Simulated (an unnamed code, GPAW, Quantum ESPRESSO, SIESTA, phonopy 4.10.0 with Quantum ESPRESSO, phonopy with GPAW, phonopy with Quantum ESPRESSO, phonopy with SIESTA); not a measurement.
# Be3Sn (Pm-3m): frozen phonons in the unit cell

Is this structure of Be3Sn (Pm-3m) stable at the zone centre, and do the programs agree?

Main program and level: Quantum ESPRESSO 7.5; DFT PBE, plane waves, GBRV ultrasoft pseudopotentials (first level).

The structure was built from a prototype and need not be the compound's stable phase.

## (1) The structure

It takes space group Pm-3m (No. 221, cubic). Conventional cell: a = 3.682 Å, b = 3.682 Å, c = 3.682 Å, α = 90.00°, β = 90.00°, γ = 90.00°. Nearest to Sn lie 12 Be at 2.60 Å. Nearest to Be lie 4 Sn at 2.60 Å and 8 Be at 2.60 Å. Farther neighbours are not listed.

## (2) A probe with smearing

A cheap run with smearing and empty bands tells whether the crystal has a gap, which sets the smearing width and the k meshes later on.

This step: DFT PBE, scalar-relativistic, plane waves, PAW; PAW set soft_1 (unnamed code).

input.yaml

```yaml
crystal:
  lattice:
    - [3.68206563, 0.0, 0.0]
    - [0.0, 3.68206563, 0.0]
    - [0.0, 0.0, 3.68206563]
  atoms:
    - { symbol: Sn, position: [0.0, 0.0, 0.0] }
    - { symbol: Be, position: [0.0, 0.5, 0.5] }
    - { symbol: Be, position: [0.5, 0.0, 0.5] }
    - { symbol: Be, position: [0.5, 0.5, 0.0] }
kpoints:
  mp_grid: { grid: [6, 6, 6] }
hamiltonian:
  xc: pbe
  pseudopotentials: { kind: paw, paw: { folder: soft_1 } }
scf:
  occupations: { method: gaussian, width: 0.1 }
output:
  forces: true
  stress: true
  eigenvalues: true
```

The run is started by

```
$ dft run input.yaml --threads 4 --pin off --max-ram 9216MiB --backend cpu --events-out ev --progress --plain --runs-dir out
```

Numbers of over 12 decimals in the logs are rounded to 6 here.

Output:

```text
Engine: dft, aarch64-unknown-linux-gnu
Pseudopotentials: kind: paw
Pseudopotential: Sn, paw, valence charge 14, recommended cutoff 420 eV (normal), soft_1/Sn.paw
Pseudopotential: Be, paw, valence charge 2, recommended cutoff 420 eV (normal), soft_1/Be.paw
Functional definition: PBE
  parameter kappa = 0.804
  parameter beta = 0.066725
  exchange = pbe_x(kappa = kappa, mu = beta*pi^2/3)
  correlation = pbe_c(beta = beta)
Crystal: 4 atoms, lattice volume = 49.920 Å³
Basis set: ecut = 420 eV, 949 PW (Γ), exchange–correlation on 50×50×50 points (8 copies of the dense FFT grid, shifted against one another)
Bands: 14, of which v1, the nominal top of the filled ones, is band 10 counted from 1 (9 counted from 0)
Symmetry: 48 space group operations
Space group: Pm-3m (ITA 221), of the structure as read, at distance tolerance 3.7e-5 Å
k-points: 20 of 216
[...]
E_smearing   = -0.007320  (= −TS)
  E_closure    = 0.000000  (closes the sum)
  Σ components = -6300.125827   (vs F -6300.125827, Δ=0.00e0)
--- Forces (eV/Å), atoms counted from 1 ---
  atom   1  Sn    -0.00000000     0.00000000     0.00000000
  atom   2  Be     0.00000000    -0.00000000    -0.00000000
  atom   3  Be    -0.00000000    -0.00000000     0.00000000
  atom   4  Be    -0.00000000    -0.00000000     0.00000000
  max |Σ_I F_I| component: 4.03e-31 eV/Å
--- Stress (GPa, compression-positive) ---
        3.771122       0.000000       0.000000
        0.000000       3.771122       0.000000
        0.000000       0.000000       3.771122
  P = ⅓ Tr σ = 3.7711 GPa (37.711 kbar)
--- Band table (eV; the first three rows and the last of 20) ---
  k-point 0: bands = [... 6 lower, 7.2651, 7.2651, 7.2651, 10.5663, 11.7275, 11.7275, 15.6467, 15.6467]
  k-point 1: bands = [... 6 lower, 5.5791, 7.6009, 7.6009, 11.1243, 11.7896, 13.4977, 14.6763, 14.6763]
  k-point 2: bands = [... 6 lower, 3.3171, 8.5795, 8.5795, 11.7347, 11.9357, 12.3972, 12.3972, 14.7215]
  k-point 19: bands = [... 6 lower, 4.9844, 4.9844, 4.9844, 6.4639, 8.8291, 8.8291, 8.8291, 20.4435]
[key lines of the parts left out:]
SCF converged after 6 iterations
Free energy (F): -6300.125827 eV
Fermi energy:    10.348600 eV
```

It took 0.39 s on 4 threads of Arm Neoverse V2, shared host; peak memory 0.28 GiB; 0.93 s of CPU time.

Worked out from the results:

```
pressure          : 3.771 GPa
volume per atom   : 12.48 Å³
gap on the k-mesh : 0 eV
```

No gap opens on this mesh, so smearing is kept; the start stands at 3.8 GPa.

## (3) Relaxing the cell, Quantum ESPRESSO PBE

A level has its own equilibrium cell, which is sought here; levels that aren't relaxed below take the first one's cell. Plane waves with GBRV ultrasoft potentials: the basis doesn't move with the atoms and converges with the cutoff.

This step: DFT PBE, plane waves, GBRV ultrasoft pseudopotentials (Quantum ESPRESSO 7.5).

relax.py

```python
import os
import numpy as np
from ase.io import read, write
from ase.calculators.espresso import Espresso, EspressoProfile
from ase.constraints import FixSymmetry
from ase.optimize import BFGS
from ase.filters import FrechetCellFilter

def calculator(label):
    return Espresso(profile=EspressoProfile(command='mpirun -n 4 pw.x -nk 4', pseudo_dir=os.path.abspath('pseudo')), directory=label,
                    pseudopotentials={'Sn': 'Sn.upf', 'Be': 'Be.upf'}, kpts=(12, 12, 12),
                    input_data=dict(ecutwfc=61.0, ecutrho=366.0, occupations='smearing', smearing='fd', degauss=0.00735, conv_thr=1e-10,
                                    mixing_beta=0.7, electron_maxstep=200, tprnfor=True, tstress=True, disk_io='none'))

atoms = read('POSCAR')
atoms.set_constraint(FixSymmetry(atoms, symprec=1e-3))
atoms.calc = calculator('relax')
opt = BFGS(FrechetCellFilter(atoms), trajectory='relax.traj')
if not opt.run(fmax=0.002, steps=80):
    raise RuntimeError('relaxation not converged')
print('cell', atoms.cell.cellpar().round(4), 'volume per atom', round(atoms.get_volume() / len(atoms), 4))
```

POSCAR

```
Sn Be
 1.0000000000000000
     3.6820656299999999    0.0000000000000000    0.0000000000000000
     0.0000000000000000    3.6820656299999999    0.0000000000000000
     0.0000000000000000    0.0000000000000000    3.6820656299999999
 Sn  Be 
   1   3
Direct
  0.0000000000000000  0.0000000000000000  0.0000000000000000
  0.0000000000000000  0.5000000000000000  0.5000000000000000
  0.5000000000000000  0.0000000000000000  0.5000000000000000
  0.5000000000000000  0.5000000000000000  0.0000000000000000
```

The run is started by

```
$ python relax.py
```

Output:

```text
[clock times left out]
Step          Energy          fmax
BFGS:    0    -3317.254378        0.321047
BFGS:    1    -3317.258676        0.294179
BFGS:    2    -3317.281368        0.001934
cell [ 3.7329  3.7329  3.7329 90.     90.     90.    ] volume per atom 13.0036
```

The steps of the relaxation:

| step | energy less that of the first step (eV) | volume (Å³) |
| --- | --- | --- |
| 1 | 0.0000 | 49.92 |
| 2 | -0.0043 | 50.09 |
| 3 | -0.0270 | 52.01 |

| conventional cell, symmetrised | before | after | change |
| --- | --- | --- | --- |
| a (Å) | 3.682 | 3.733 | +1.4 % |
| b (Å) | 3.682 | 3.733 | +1.4 % |
| c (Å) | 3.682 | 3.733 | +1.4 % |
| volume (Å³/atom) | 12.48 | 13.00 | +4.2 % |

Final coordinates:

```
CELL_PARAMETERS angstrom
3.73286 0.00000 0.00000
0.00000 3.73286 0.00000
0.00000 0.00000 3.73286
ATOMIC_POSITIONS crystal
Sn 0.00000 0.00000 0.00000
Be 0.00000 0.50000 0.50000
Be 0.50000 0.00000 0.50000
Be 0.50000 0.50000 0.00000
```

Worked out from the results:

```
volume per atom : 13.00 Å³
```

The cutoff is raised for this step, since the stress converges more slowly than the forces and a low one would shrink the cell.

## (4) Displaced cells, Quantum ESPRESSO PBE (own cell)

At the zone centre all cells move alike, so single atoms of the unit cell are moved, by 0.02 Å along the few directions that symmetry leaves unlike.

forces.py

```python
import os
import numpy as np
from ase.io import read, write
from ase.calculators.espresso import Espresso, EspressoProfile
from glob import glob

def calculator(label):
    return Espresso(profile=EspressoProfile(command='mpirun -n 4 pw.x -nk 4', pseudo_dir=os.path.abspath('pseudo')), directory=label,
                    pseudopotentials={'Sn': 'Sn.upf', 'Be': 'Be.upf'}, kpts=(12, 12, 12),
                    input_data=dict(ecutwfc=45.0, ecutrho=270.0, occupations='smearing', smearing='fd', degauss=0.00735, conv_thr=1e-10,
                                    mixing_beta=0.7, electron_maxstep=200, tprnfor=True, tstress=False, disk_io='none'))

forces = []
for name in sorted(glob('POSCAR-*')):
    atoms = read(name, format='vasp')
    atoms.calc = calculator(name.replace('POSCAR', 'disp'))
    forces.append(atoms.get_forces())
    print(name, 'energy', round(atoms.get_potential_energy(), 6), 'eV  largest force', round(float(abs(forces[-1]).max()), 5), 'eV/A', flush=True)
np.save('forces.npy', np.array(forces))
```

POSCAR

```
Sn Be
 1.0000000000000000
     3.7328587000000018    0.0000000000000000    0.0000000000000000
     0.0000000000000000    3.7328587000000018    0.0000000000000000
     0.0000000000000000    0.0000000000000000    3.7328587000000018
 Sn  Be 
   1   3
Direct
  0.0000000000000000  0.0000000000000000  0.0000000000000000
  0.0000000000000000  0.5000000000000000  0.5000000000000000
  0.5000000000000000  0.0000000000000000  0.5000000000000000
  0.5000000000000000  0.5000000000000000  0.0000000000000000
```

displace.py

```python
import phonopy
from phonopy.interface.calculator import read_crystal_structure, write_supercells_with_displacements

cell, info = read_crystal_structure('POSCAR', interface_mode='vasp')
ph = phonopy.Phonopy(cell, supercell_matrix=[1, 1, 1], primitive_matrix='P')
ph.generate_displacements(distance=0.02)
write_supercells_with_displacements('vasp', ph.supercell, ph.supercells_with_displacements)
ph.save('phonopy_disp.yaml')
print(len(ph.supercells_with_displacements), 'displaced supercells of', len(ph.supercell), 'atoms')
```

The run is started by

```
$ python displace.py
$ python forces.py
```

Output:

```text
POSCAR-001 energy -3317.160653 eV  largest force 0.12994 eV/A
POSCAR-002 energy -3317.16175 eV  largest force 0.04737 eV/A
```

The largest force components lie between 0.047 and 0.13 eV/Å. The forces are taken at 45 Ry, well under the cutoff of the relaxation, so they carry a larger basis error.

## (5) From forces to phonons, Quantum ESPRESSO PBE (own cell)

Forces over shifts give the constants, symmetry fills in the rest, and the drift of the forces is removed so that the acoustic modes vanish at Γ.

phonons.py

```python
import numpy as np
import phonopy

ph = phonopy.load('phonopy_disp.yaml', produce_fc=False, is_nac=False)
f = np.load('forces.npy')
ph.forces = f - f.mean(axis=1, keepdims=True)
ph.produce_force_constants()
ph.symmetrize_force_constants()
ph.run_qpoints([[0, 0, 0]])
print('THz', np.round(ph.qpoints.frequencies[0], 3))
ph.set_irreps([0, 0, 0], degeneracy_tolerance=0.05)
ph.show_irreps()
```

The run is started by

```
$ python phonons.py
```

Output:

```text
THz [-5.42  -5.42  -5.42  -0.     0.     0.     8.904  8.904  8.904  9.829
  9.829  9.829]

-------------------------------
  Irreducible representations
-------------------------------
q-point: [0. 0. 0.]
Point group: m-3m
Point group at q-point: m-3m

Original rotation matrices:

     1         2         3         4         5         6
 --------  --------  --------  --------  --------  --------
  1  0  0  -1  0  0   0 -1  0   0  1  0  -1  0  0   1  0  0
  0  1  0   0 -1  0   1  0  0  -1  0  0   0 -1  0   0  1  0
  0  0  1   0  0 -1   0  0  1   0  0 -1   0  0  1   0  0 -1

     7         8         9        10        11        12
 --------  --------  --------  --------  --------  --------
  0  1  0   0 -1  0   1  0  0  -1  0  0   0 -1  0   0  1  0
 -1  0  0   1  0  0   0 -1  0   0  1  0  -1  0  0   1  0  0
  0  0  1   0  0 -1   0  0 -1   0  0  1   0  0 -1   0  0  1

    13        14        15        16        17        18
 --------  --------  --------  --------  --------  --------
 -1  0  0   1  0  0   0  1  0   0 -1  0   0  0  1   0  0 -1
  0  1  0   0 -1  0   1  0  0  -1  0  0   1  0  0  -1  0  0
  0  0 -1   0  0  1   0  0 -1   0  0  1   0  1  0   0 -1  0

    19        20        21        22        23        24
 --------  --------  --------  --------  --------  --------
  0  0  1   0  0 -1   0  0  1   0  0 -1   0  0  1   0  0 -1
  0 -1  0   0  1  0  -1  0  0   1  0  0   0  1  0   0 -1  0
  1  0  0  -1  0  0   0 -1  0   0  1  0  -1  0  0   1  0  0

    25        26        27        28        29        30
 --------  --------  --------  --------  --------  --------
  0  0 -1   0  0  1   0  0 -1   0  0  1   0  0 -1   0  0  1
  1  0  0  -1  0  0   0 -1  0   0  1  0  -1  0  0   1  0  0
  0 -1  0   0  1  0  -1  0  0   1  0  0   0  1  0   0 -1  0

    31        32        33        34        35        36
 --------  --------  --------  --------  --------  --------
  0  0 -1   0  0  1   0  1  0   0 -1  0   1  0  0  -1  0  0
[...]
37        38        39        40        41        42
 --------  --------  --------  --------  --------  --------
[...]
43        44        45        46        47        48
 --------  --------  --------  --------  --------  --------
[...]
Transformation matrix:

 1.000  0.000  0.000
 0.000  1.000  0.000
 0.000  0.000  1.000

Rotation matrices after transformation matrix:

     E         i        C4        S4       C4^2       sgh
 --------  --------  --------  --------  --------  --------
[...]
C4        S4       C4^2       sgh       C2        sgd
 --------  --------  --------  --------  --------  --------
[...]
C4^2       sgh       C2        sgd       C3        S6
 --------  --------  --------  --------  --------  --------
[...]
C2        sgd       C3        S6        C4        S4
 --------  --------  --------  --------  --------  --------
[...]
C3        S6        C2        sgd       C3        S6
 --------  --------  --------  --------  --------  --------
[...]
C4        S4        C3        S6        C4        S4
 --------  --------  --------  --------  --------  --------
[...]
0  1  0   0 -1  0   0  0  1   0  0 -1   0  0  1   0  0 -1
  1  0  0  -1  0  0   1  0  0  -1  0  0   0 -1  0   0  1  0

    C3        S6        C2        sgd       C3        S6
 --------  --------  --------  --------  --------  --------
  0 -1  0   0  1  0  -1  0  0   1  0  0   0 -1  0   0  1  0
  0  0  1   0  0 -1   0  0  1   0  0 -1   0  0 -1   0  0  1
 -1  0  0   1  0  0   0  1  0   0 -1  0   1  0  0  -1  0  0

    C2        sgd       C3        S6        C4        S4
 --------  --------  --------  --------  --------  --------
 -1  0  0   1  0  0   0  1  0   0 -1  0   1  0  0  -1  0  0
  0  0 -1   0  0  1   0  0 -1   0  0  1   0  0 -1   0  0  1
  0 -1  0   0  1  0  -1  0  0   1  0  0   0  1  0   0 -1  0

Character table:

  1 (  -5.420): T1u
    ( 3,   0.0) ( 3, 180.0) ( 1,   0.0) ( 1, 180.0) ( 1, 180.0) ( 1,   0.0)
    ( 1,   0.0) ( 1, 180.0) ( 1, 180.0) ( 1,   0.0) ( 1, 180.0) ( 1,   0.0)
    ( 1, 180.0) ( 1,   0.0) ( 1, 180.0) ( 1,   0.0) ( 0,   0.0) ( 0,   0.0)
    ( 1, 180.0) ( 1,   0.0) ( 0,   0.0) ( 0,   0.0) ( 1,   0.0) ( 1, 180.0)
    ( 0,   0.0) ( 0,   0.0) ( 1, 180.0) ( 1,   0.0) ( 0,   0.0) ( 0,   0.0)
    ( 1,   0.0) ( 1, 180.0) ( 0,   0.0) ( 0,   0.0) ( 1,   0.0) ( 1, 180.0)
    ( 0,   0.0) ( 0,   0.0) ( 1, 180.0) ( 1,   0.0) ( 0,   0.0) ( 0,   0.0)
    ( 1, 180.0) ( 1,   0.0) ( 0,   0.0) ( 0,   0.0) ( 1,   0.0) ( 1, 180.0)

  4 (  -0.000): T1u
    ( 3,   0.0) ( 3, 180.0) ( 1,   0.0) ( 1, 180.0) ( 1, 180.0) ( 1,   0.0)
    ( 1,   0.0) ( 1, 180.0) ( 1, 180.0) ( 1,   0.0) ( 1, 180.0) ( 1,   0.0)
    ( 1, 180.0) ( 1,   0.0) ( 1, 180.0) ( 1,   0.0) ( 0,   0.0) ( 0,   0.0)
    ( 1, 180.0) ( 1,   0.0) ( 0,   0.0) ( 0,   0.0) ( 1,   0.0) ( 1, 180.0)
    ( 0,   0.0) ( 0,   0.0) ( 1, 180.0) ( 1,   0.0) ( 0,   0.0) ( 0,   0.0)
    ( 1,   0.0) ( 1, 180.0) ( 0,   0.0) ( 0,   0.0) ( 1,   0.0) ( 1, 180.0)
    ( 0,   0.0) ( 0,   0.0) ( 1, 180.0) ( 1,   0.0) ( 0,   0.0) ( 0,   0.0)
    ( 1, 180.0) ( 1,   0.0) ( 0,   0.0) ( 0,   0.0) ( 1,   0.0) ( 1, 180.0)

  7 (   8.904): T2u
[...]
10 (   9.829): T1u
    ( 3,   0.0) ( 3, 180.0) ( 1,   0.0) ( 1, 180.0) ( 1, 180.0) ( 1,   0.0)
    ( 1,   0.0) ( 1, 180.0) ( 1, 180.0) ( 1,   0.0) ( 1, 180.0) ( 1,   0.0)
    ( 1, 180.0) ( 1,   0.0) ( 1, 180.0) ( 1,   0.0) ( 0,   0.0) ( 0,   0.0)
    ( 1, 180.0) ( 1,   0.0) ( 0,   0.0) ( 0,   0.0) ( 1,   0.0) ( 1, 180.0)
    ( 0,   0.0) ( 0,   0.0) ( 1, 180.0) ( 1,   0.0) ( 0,   0.0) ( 0,   0.0)
    ( 1,   0.0) ( 1, 180.0) ( 0,   0.0) ( 0,   0.0) ( 1,   0.0) ( 1, 180.0)
    ( 0,   0.0) ( 0,   0.0) ( 1, 180.0) ( 1,   0.0) ( 0,   0.0) ( 0,   0.0)
    ( 1, 180.0) ( 1,   0.0) ( 0,   0.0) ( 0,   0.0) ( 1,   0.0) ( 1, 180.0)
```

Worked out from the results:

```yaml
highest_optical_zone_centre_mode_no_lo_to_term: 327.9 cm⁻¹
lowest_optical_zone_centre_mode: -180.8 cm⁻¹
```

No LO-TO term; unit eigenvectors of the mass-weighted matrix. The modes at Γ (shares of kinetic energy by element, %) (negative means imaginary):

```csv
mode,frequency (cm⁻¹),symmetry,Sn %,Be %
1,-180.8,T1u,4,96
2,-180.8,T1u,4,96
3,-180.8,T1u,4,96
4,0.0,T1u,81,19
5,0.0,T1u,81,19
6,0.0,T1u,81,19
7,297.0,T2u,0,100
8,297.0,T2u,0,100
9,297.0,T2u,0,100
10,327.9,T1u,15,85
11,327.9,T1u,15,85
12,327.9,T1u,15,85
```

Displacements in mode 2 (-180.8 cm⁻¹), the largest set to 1:
```
Sn1 -0.05  0.00  0.00
Be2  1.00  0.00 -0.01
Be3 -0.14 -0.01 -0.01
Be4 -0.14  0.00  0.06
```

Displacements in mode 12 (327.9 cm⁻¹), the largest set to 1:
```
Sn1 -0.16  0.00  0.00
Be2  0.17  0.00  0.00
Be3  1.00  0.00  0.00
Be4  1.00  0.00  0.00
```

The lowest optical mode at Γ is imaginary, 181i cm⁻¹.

## (6) Relaxing the cell, GPAW PBE

A level has its own equilibrium cell, which is sought here; levels that aren't relaxed below take the first one's cell. Plane waves don't move with the atoms and converge with the cutoff; the PAW setups add fixed atomic parts.

This step: DFT PBE, scalar-relativistic, plane waves, GPAW PAW setups (GPAW 26.7.0).

relax.py

```python
import os
import numpy as np
from ase.io import read, write
from gpaw import GPAW, PW, FermiDirac
from ase.constraints import FixSymmetry
from ase.optimize import BFGS
from ase.filters import FrechetCellFilter

def calculator(label):
    return GPAW(mode=PW(850), xc='PBE', kpts={'size': (12, 12, 12), 'gamma': True}, occupations=FermiDirac(0.1),
                convergence={'forces': 1e-4, 'density': 1e-7}, maxiter=200, txt=label + '.txt')

atoms = read('POSCAR')
atoms.set_constraint(FixSymmetry(atoms, symprec=1e-3))
atoms.calc = calculator('relax')
opt = BFGS(FrechetCellFilter(atoms), trajectory='relax.traj')
if not opt.run(fmax=0.002, steps=80):
    raise RuntimeError('relaxation not converged')
print('cell', atoms.cell.cellpar().round(4), 'volume per atom', round(atoms.get_volume() / len(atoms), 4))
```

POSCAR is that of step 4.

The run is started by

```
$ mpirun -n 4 gpaw python relax.py
```

Output:

```text
[clock times left out]
Step          Energy          fmax
BFGS:    0      -12.856754        0.017943
BFGS:    1      -12.856767        0.016496
BFGS:    2      -12.856842        0.000020
cell [ 3.7358  3.7358  3.7358 90.     90.     90.    ] volume per atom 13.0347
cell [ 3.7358  3.7358  3.7358 90.     90.     90.    ] volume per atom 13.0347
cell [ 3.7358  3.7358  3.7358 90.     90.     90.    ] volume per atom 13.0347
cell [ 3.7358  3.7358  3.7358 90.     90.     90.    ] volume per atom 13.0347
```

Little changed from the start: no atom moved by 0.005 Å and no cell edge by 0.1 %.

Worked out from the results:

- volume per atom: 13.03 Å³

Its volume is 0.2 % above that of the first level. The cutoff is raised for this step, since the stress converges more slowly than the forces and a low one would shrink the cell.

## (7) Displaced cells, GPAW PBE (own cell)

forces.py

```python
import os
import numpy as np
from ase.io import read, write
from gpaw import GPAW, PW, FermiDirac
from glob import glob
from ase.parallel import parprint, world

def calculator(label):
    return GPAW(mode=PW(650), xc='PBE', kpts={'size': (12, 12, 12), 'gamma': True}, occupations=FermiDirac(0.1),
                convergence={'forces': 1e-4, 'density': 1e-7}, maxiter=200, txt=label + '.txt')

forces = []
for name in sorted(glob('POSCAR-*')):
    atoms = read(name, format='vasp')
    atoms.calc = calculator(name.replace('POSCAR', 'disp'))
    forces.append(atoms.get_forces())
    parprint(name, 'energy', round(atoms.get_potential_energy(), 6), 'eV  largest force', round(float(abs(forces[-1]).max()), 5), 'eV/A', flush=True)
if world.rank == 0:
    np.save('forces.npy', np.array(forces))
```

POSCAR

```
Sn Be
 1.0000000000000000
     3.7358254000000017    0.0000000000000000    0.0000000000000000
     0.0000000000000000    3.7358254000000017    0.0000000000000000
     0.0000000000000000    0.0000000000000000    3.7358254000000017
 Sn  Be 
   1   3
Direct
  0.0000000000000000  0.0000000000000000  0.0000000000000000
  0.0000000000000000  0.5000000000000000  0.5000000000000000
  0.5000000000000000  0.0000000000000000  0.5000000000000000
  0.5000000000000000  0.5000000000000000  0.0000000000000000
```

displace.py is that of step 4.

The run is started by

```
$ python displace.py
$ mpirun -n 4 gpaw python forces.py
```

Output:

```text
POSCAR-001 energy -12.832318 eV  largest force 0.12935 eV/A
POSCAR-002 energy -12.833424 eV  largest force 0.0471 eV/A
```

Numbers from this step:

- net force left over, by displaced cell: 2.00e-5, 0 eV/Å

The largest force components lie between 0.047 and 0.13 eV/Å. The forces are taken at 650 eV, well under the cutoff of the relaxation, so they carry a larger basis error.

(Continued in part 2 of 2.)

[Host names and launcher messages were left out of these logs when they were recorded.]

[Logs are printed without paths, hosts, clocks, repeated set-up lines and the standing remarks that a program may print on its own settings, such as how far it seeks lower states.]

[Hosts, paths, dates, database ids (printed as entryN), source tags and the programs' standing remarks are cut or masked in the printed files.]
